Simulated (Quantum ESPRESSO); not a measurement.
# Band extrema and thermoelectric coefficients of CsLiH2 (invented, alpha-NaFeO2 type), part 3 of 6

How do electrons and holes move in CsLiH2 (invented, alpha-NaFeO2 type)? Find the band edges, their curvature and the transport coefficients against doping.

Quantum ESPRESSO 7.5; DFT PBEsol, scalar-relativistic, plane waves, GBRV ultrasoft pseudopotentials.

So far, gap on the ground-state mesh (eV): step 2 (a first look on a coarse mesh) 1.59; step 3 (relaxation) 1.74. The relaxed cell has a = 3.601, c = 19.056 Å (conventional setting).

**4. Ground state**

The self-consistent density of the unstrained cell, on which its band runs build.

scf.in reads:

```
&CONTROL
  calculation = 'scf'
  prefix      = 'x'
  outdir      = './tmp'
  pseudo_dir  = './pseudo'
  tprnfor     = .true.
  tstress     = .true.
/
&SYSTEM
  ibrav       = 0
  nat         = 4
  ntyp        = 3
  ecutwfc     = 45.0
  ecutrho     = 270.0
  occupations = 'fixed'
  nbnd        = 9
/
&ELECTRONS
  conv_thr         = 1.0d-12
  mixing_beta      = 0.7
  electron_maxstep = 100
/
ATOMIC_SPECIES
 Li      6.9400  Li.upf
 Cs    132.9055  Cs.upf
 H       1.0080  H.upf
CELL_PARAMETERS angstrom
     1.800567987    1.039558412    6.352109718
    -1.800567987    1.039558412    6.352109718
     0.000000000   -2.079116823    6.352109718
ATOMIC_POSITIONS crystal
 Li     0.000000000   0.000000000   0.000000000
 Cs     0.500000000   0.500000000   0.500000000
 H      0.275161709   0.275161709   0.275161709
 H      0.724838291   0.724838291   0.724838291
K_POINTS automatic
 9 9 9 0 0 0
```

Command:

```bash
$ OMP_NUM_THREADS=1 mpirun -n 4 pw.x -nk 4 -in scf.in > scf.out
```

The program printed:

```text
[banner, memory and clock lines left out]
Program PWSCF v.7.5

     Message from routine setup:
     using ibrav=0 with symmetry is DISCOURAGED, use correct ibrav instead

     G-vector sticks info

     bravais-lattice index     =            0
     lattice parameter (alat)  =      12.6304  a.u.
     unit-cell volume          =     481.4201 (a.u.)^3
     number of atoms/cell      =            4
     number of atomic types    =            3
     number of electrons       =        14.00
     number of Kohn-Sham states=            9
     kinetic-energy cutoff     =      45.0000  Ry
     charge density cutoff     =     270.0000  Ry
     scf convergence threshold =      1.0E-12
     mixing beta               =       0.7000
     number of iterations used =            8  plain     mixing
     Exchange-correlation= SLA  PW   PSX  PSC
                           (   1   4  10   8   0   0   0)

     celldm(1)=  12.630388  celldm(2)=   0.000000  celldm(3)=   0.000000
     celldm(4)=   0.000000  celldm(5)=   0.000000  celldm(6)=   0.000000

     crystal axes: (cart. coord. in units of alat)
               a(1) = (   0.269396   0.155536   0.950386 )
               a(2) = (  -0.269396   0.155536   0.950386 )
               a(3) = (   0.000000  -0.311072   0.950386 )

     reciprocal axes: (cart. coord. in units 2 pi/alat)
               b(1) = (  1.856001  1.071563  0.350735 )
               b(2) = ( -1.856001  1.071563  0.350735 )
               b(3) = (  0.000000 -2.143126  0.350735 )

     PseudoPot. # 1 for Li read from file:
     ./pseudo/Li.upf
     Pseudo is Ultrasoft, Zval =  3.0
     Using radial grid of  751 points,  5 beta functions with:
                l(1) =   0
                l(2) =   0
                l(3) =   0
                l(4) =   1
                l(5) =   1
     Q(r) pseudized with 10 coefficients,  rinner =    1.150   1.150   1.150

     PseudoPot. # 2 for Cs read from file:
     ./pseudo/Cs.upf
     Pseudo is Ultrasoft + core correction, Zval =  9.0
     Using radial grid of  905 points,  6 beta functions with:
                l(1) =   0
                l(2) =   0
                l(3) =   1
                l(4) =   1
                l(5) =   2
                l(6) =   2
     Q(r) pseudized with  6 coefficients,  rinner =    1.500   1.500   1.500
                                                       1.500   1.500

     PseudoPot. # 3 for H  read from file:
     ./pseudo/H.upf
     Pseudo is Ultrasoft, Zval =  1.0
     Using radial grid of  615 points,  2 beta functions with:
                l(1) =   0
                l(2) =   0
     Q(r) pseudized with  8 coefficients,  rinner =    0.700

     atomic species   valence    mass     pseudopotential
     Li                3.00     6.94000     Li( 1.00)
     Cs                9.00   132.90550     Cs( 1.00)
     H                 1.00     1.00800     H ( 1.00)

     12 Sym. Ops., with inversion, found

   Cartesian axes

     site n.     atom                  positions (alat units)
         1        Li     tau(   1) = (   0.0000000   0.0000000   0.0000000  )
         2        Cs     tau(   2) = (   0.0000000   0.0000000   1.4255795  )
         3        H      tau(   3) = (   0.0000000   0.0000000   0.7845298  )
         4        H      tau(   4) = (  -0.0000000   0.0000000   2.0666292  )

     number of k points=    85
                       cart. coord. in units 2pi/alat
        k(    1) = (   0.0000000   0.0000000   0.0000000), wk =   0.0027435
        k(    2) = (   0.0000000  -0.2381251   0.0389705), wk =   0.0164609
        k(    3) = (   0.0000000  -0.4762502   0.0779410), wk =   0.0164609
        k(    4) = (   0.0000000  -0.7143753   0.1169115), wk =   0.0164609
        k(    5) = (   0.0000000  -0.9525004   0.1558820), wk =   0.0164609
        k(    6) = (  -0.2062224  -0.1190625   0.0779410), wk =   0.0164609
        k(    7) = (  -0.2062224  -0.3571876   0.1169115), wk =   0.0329218
        k(    8) = (  -0.2062224  -0.5953127   0.1558820), wk =   0.0329218
        k(    9) = (  -0.2062224  -0.8334378   0.1948525), wk =   0.0329218
        k(   10) = (  -0.2062224   1.0715629  -0.1169115), wk =   0.0329218
        k(   11) = (  -0.2062224   0.8334378  -0.0779410), wk =   0.0329218
        k(   12) = (  -0.2062224   0.5953127  -0.0389705), wk =   0.0329218
        k(   13) = (  -0.2062224   0.3571876  -0.0000000), wk =   0.0164609
        k(   14) = (  -0.4124448  -0.2381251   0.1558820), wk =   0.0164609
        k(   15) = (  -0.4124448  -0.4762502   0.1948525), wk =   0.0329218
        k(   16) = (  -0.4124448  -0.7143753   0.2338230), wk =   0.0329218
[...]
k(   78) = (   0.0000000   1.6668756   0.0779410), wk =   0.0164609
        k(   79) = (   0.0000000   1.4287505   0.1169115), wk =   0.0164609
        k(   80) = (  -0.2062224  -0.1190625   0.4286756), wk =   0.0164609
        k(   81) = (  -0.2062224   1.7859382   0.1169115), wk =   0.0329218
        k(   82) = (  -0.2062224   1.5478131   0.1558820), wk =   0.0329218
        k(   83) = (   1.4435566   0.8334378  -0.1948525), wk =   0.0164609
        k(   84) = (   0.0000000   0.0000000   0.4676461), wk =   0.0054870
        k(   85) = (   0.0000000   1.9050007   0.1558820), wk =   0.0164609

     Dense  grid:    36021 G-vectors     FFT dimensions: (  72,  72,  72)

     Smooth grid:    19665 G-vectors     FFT dimensions: (  54,  54,  54)

     Initial potential from superposition of free atoms

     starting charge      13.5114, renormalised to      14.0000
     Starting wfcs are   20 randomized atomic wfcs

     per-process dynamical memory:    60.4 Mb

     Self-consistent Calculation

     iteration #  1     ecut=    45.00 Ry     beta= 0.70
     Davidson diagonalization with overlap
     ethr =  1.00E-02,  avg # of iterations =  2.1

     total energy              =     -79.44496822 Ry
     estimated scf accuracy    <       0.45323656 Ry

     iteration #  2     ecut=    45.00 Ry     beta= 0.70
     Davidson diagonalization with overlap
     ethr =  3.24E-03,  avg # of iterations =  3.7

     total energy              =     -79.56987726 Ry
     estimated scf accuracy    <       0.06701260 Ry

     iteration #  3     ecut=    45.00 Ry     beta= 0.70
     Davidson diagonalization with overlap
     ethr =  4.79E-04,  avg # of iterations =  3.0

     total energy              =     -79.58503108 Ry
     estimated scf accuracy    <       0.00085376 Ry

     iteration #  4     ecut=    45.00 Ry     beta= 0.70
     Davidson diagonalization with overlap
     ethr =  6.10E-06,  avg # of iterations = 10.8

     total energy              =     -79.58557248 Ry
[...]
7.5826

          k =-0.4124 1.1906-0.0779 (  2455 PWs)   bands (ev):

[...]
k =-0.4124 0.9525-0.0390 (  2461 PWs)   bands (ev):

[...]
k =-0.4124 0.7144-0.0000 (  2447 PWs)   bands (ev):

[...]
k =-0.6187-0.3572 0.2338 (  2458 PWs)   bands (ev):

[...]
k =-0.6187-0.5953 0.2728 (  2460 PWs)   bands (ev):

[...]
k =-0.6187 1.3097-0.0390 (  2458 PWs)   bands (ev):

[...]
k =-0.6187 1.0716-0.0000 (  2463 PWs)   bands (ev):

[...]
k =-0.8249-0.4763 0.3118 (  2454 PWs)   bands (ev):

[...]
k =-0.8249 1.4288-0.0000 (  2454 PWs)   bands (ev):

[...]
k = 0.0000 0.0000 0.1169 (  2470 PWs)   bands (ev):

[...]
k = 0.0000-0.2381 0.1559 (  2465 PWs)   bands (ev):

[...]
k = 0.0000-0.4763 0.1949 (  2452 PWs)   bands (ev):

[...]
k = 0.0000-0.7144 0.2338 (  2450 PWs)   bands (ev):

[...]
k = 0.0000 1.1906-0.0779 (  2450 PWs)   bands (ev):

[...]
k = 0.0000 0.9525-0.0390 (  2457 PWs)   bands (ev):

[...]
k = 0.0000 0.7144-0.0000 (  2466 PWs)   bands (ev):

[...]
k = 0.0000 0.4763 0.0390 (  2455 PWs)   bands (ev):

[...]
k =-0.2062-0.1191 0.1949 (  2472 PWs)   bands (ev):

[...]
k =-0.2062-0.3572 0.2338 (  2461 PWs)   bands (ev):

[...]
k =-0.2062-0.5953 0.2728 (  2449 PWs)   bands (ev):

[...]
k =-0.2062 1.3097-0.0390 (  2447 PWs)   bands (ev):

[...]
k =-0.2062 1.0716-0.0000 (  2448 PWs)   bands (ev):

[...]
k =-0.2062 0.8334 0.0390 (  2460 PWs)   bands (ev):

[...]
k =-0.2062 0.5953 0.0779 (  2457 PWs)   bands (ev):

[...]
k =-0.4124-0.2381 0.2728 (  2449 PWs)   bands (ev):

[...]
k =-0.4124-0.4763 0.3118 (  2453 PWs)   bands (ev):

[...]
k =-0.4124 1.4288-0.0000 (  2451 PWs)   bands (ev):

[...]
k =-0.4124 1.1906 0.0390 (  2456 PWs)   bands (ev):

[...]
k =-0.4124 0.9525 0.0779 (  2458 PWs)   bands (ev):

[...]
k =-0.4124 0.7144 0.1169 (  2453 PWs)   bands (ev):

[...]
k =-0.6187-0.3572 0.3507 (  2447 PWs)   bands (ev):

[...]
k =-0.6187 1.5478 0.0390 (  2459 PWs)   bands (ev):

[...]
k =-0.6187 1.3097 0.0779 (  2456 PWs)   bands (ev):

[...]
k =-0.6187 1.0716 0.1169 (  2453 PWs)   bands (ev):

[...]
k =-0.6187 0.8334 0.1559 (  2455 PWs)   bands (ev):

[...]
k = 1.0311 0.5953-0.2728 (  2459 PWs)   bands (ev):

[...]
k = 1.0311 0.3572-0.2338 (  2454 PWs)   bands (ev):

[...]
k = 1.0311 0.1191-0.1949 (  2451 PWs)   bands (ev):

[...]
k = 0.8249 0.4763-0.1949 (  2448 PWs)   bands (ev):

[...]
k = 0.8249 0.2381-0.1559 (  2455 PWs)   bands (ev):

[...]
k = 0.6187 0.3572-0.1169 (  2462 PWs)   bands (ev):

[...]
k = 0.0000 0.0000 0.2338 (  2489 PWs)   bands (ev):

[...]
k = 0.0000-0.2381 0.2728 (  2463 PWs)   bands (ev):

[...]
k = 0.0000-0.4763 0.3118 (  2454 PWs)   bands (ev):

[...]
k = 0.0000 1.4288-0.0000 (  2453 PWs)   bands (ev):

[...]
k = 0.0000 1.1906 0.0390 (  2454 PWs)   bands (ev):

[...]
k = 0.0000 0.9525 0.0779 (  2455 PWs)   bands (ev):

[...]
k =-0.2062-0.1191 0.3118 (  2465 PWs)   bands (ev):

[...]
k =-0.2062-0.3572 0.3507 (  2459 PWs)   bands (ev):

[...]
k =-0.2062 1.5478 0.0390 (  2442 PWs)   bands (ev):

[...]
k =-0.2062 1.3097 0.0779 (  2448 PWs)   bands (ev):

[...]
k =-0.2062 1.0716 0.1169 (  2452 PWs)   bands (ev):

[...]
k =-0.4124-0.2381 0.3897 (  2447 PWs)   bands (ev):

[...]
k =-0.4124 1.6669 0.0779 (  2446 PWs)   bands (ev):

[...]
k =-0.4124 1.4288 0.1169 (  2459 PWs)   bands (ev):

[...]
k =-0.4124 1.1906 0.1559 (  2455 PWs)   bands (ev):

[...]
k = 1.2373 0.7144-0.2338 (  2444 PWs)   bands (ev):

[...]
k = 1.2373 0.4763-0.1949 (  2451 PWs)   bands (ev):

[...]
k = 1.0311 0.5953-0.1559 (  2454 PWs)   bands (ev):

[...]
k = 0.0000 0.0000 0.3507 (  2453 PWs)   bands (ev):

[...]
k = 0.0000-0.2381 0.3897 (  2458 PWs)   bands (ev):

[...]
k = 0.0000 1.6669 0.0779 (  2456 PWs)   bands (ev):

   -40.9718 -18.3153  -5.1642  -5.1142  -4.0332   1.6175   2.9466   6.7200
     8.3743

          k = 0.0000 1.4288 0.1169 (  2443 PWs)   bands (ev):

   -40.9712 -18.1257  -6.1089  -4.8284  -4.2680   1.8068   3.3610   5.9543
     7.1886

          k =-0.2062-0.1191 0.4287 (  2456 PWs)   bands (ev):

   -40.9723 -18.4716  -5.3458  -4.1763  -3.8112   1.4639   2.4981   6.9199
     8.3234

          k =-0.2062 1.7859 0.1169 (  2450 PWs)   bands (ev):

   -40.9719 -18.3636  -5.1912  -4.8427  -4.0213   1.6643   2.7184   7.5918
     7.6644

          k =-0.2062 1.5478 0.1559 (  2442 PWs)   bands (ev):

   -40.9714 -18.1894  -5.7078  -4.9304  -4.3554   1.8285   3.1671   6.7930
     7.8259

          k = 1.4436 0.8334-0.1949 (  2439 PWs)   bands (ev):

   -40.9718 -18.3153  -5.1668  -5.1159  -4.0334   1.7388   2.8004   6.7868
     8.3887

          k = 0.0000 0.0000 0.4676 (  2492 PWs)   bands (ev):

   -40.9725 -18.5309  -5.4338  -3.7186  -3.7186   1.4810   2.1980   6.4703
     9.1077

          k = 0.0000 1.9050 0.1559 (  2464 PWs)   bands (ev):

   -40.9723 -18.4716  -5.3500  -4.1762  -3.8111   1.6146   2.3320   6.9358
     8.3313

     highest occupied, lowest unoccupied level (ev):     3.6556    5.3943

!    total energy              =     -79.58563535 Ry
     estimated scf accuracy    <          1.7E-13 Ry

     The total energy is the sum of the following terms:
     one-electron contribution =     -13.72405741 Ry
     hartree contribution      =       9.57430248 Ry
     xc contribution           =     -34.75585243 Ry
     ewald contribution        =     -40.68002799 Ry

     convergence has been achieved in  11 iterations

     Forces acting on atoms (cartesian axes, Ry/au):

     atom    1 type  1   force =    -0.00000000   -0.00000000    0.00000000
     atom    2 type  2   force =     0.00000000    0.00000000    0.00000000
     atom    3 type  3   force =    -0.00000000   -0.00000000    0.00000036
     atom    4 type  3   force =     0.00000000    0.00000000   -0.00000036

     Total force =     0.000001     Total SCF correction =     0.000000

     Computing stress (Cartesian axis) and pressure

          total   stress  (Ry/bohr**3)                   (kbar)     P=       -0.00
   0.00000000   0.00000000   0.00000000            0.00        0.00        0.00
  -0.00000000   0.00000000  -0.00000000           -0.00        0.00       -0.00
  -0.00000000  -0.00000000  -0.00000004           -0.00       -0.00       -0.01

     XML data file, charge density, pseudopotentials, collected wavefunctions
```

Wall time 45 s (4 MPI ranks of Arm Neoverse V1, shared host); peak memory 0.14 GiB; 3 min of CPU time.

At this level the gap is 1.74 eV on the k-mesh of the self-consistent run, which can miss the band edges.

(Part 3 of 6 ends here.)

[Launcher and loader lines and one remark on files are left out of these logs.]

[Logs are printed without paths, hosts, clocks, repeated set-up lines and the standing remarks that a program may print on its own settings, such as how far it seeks lower states.]

[Hosts, paths, dates, database ids (printed as entryN), source tags and the programs' standing remarks are cut or masked in the printed files.]
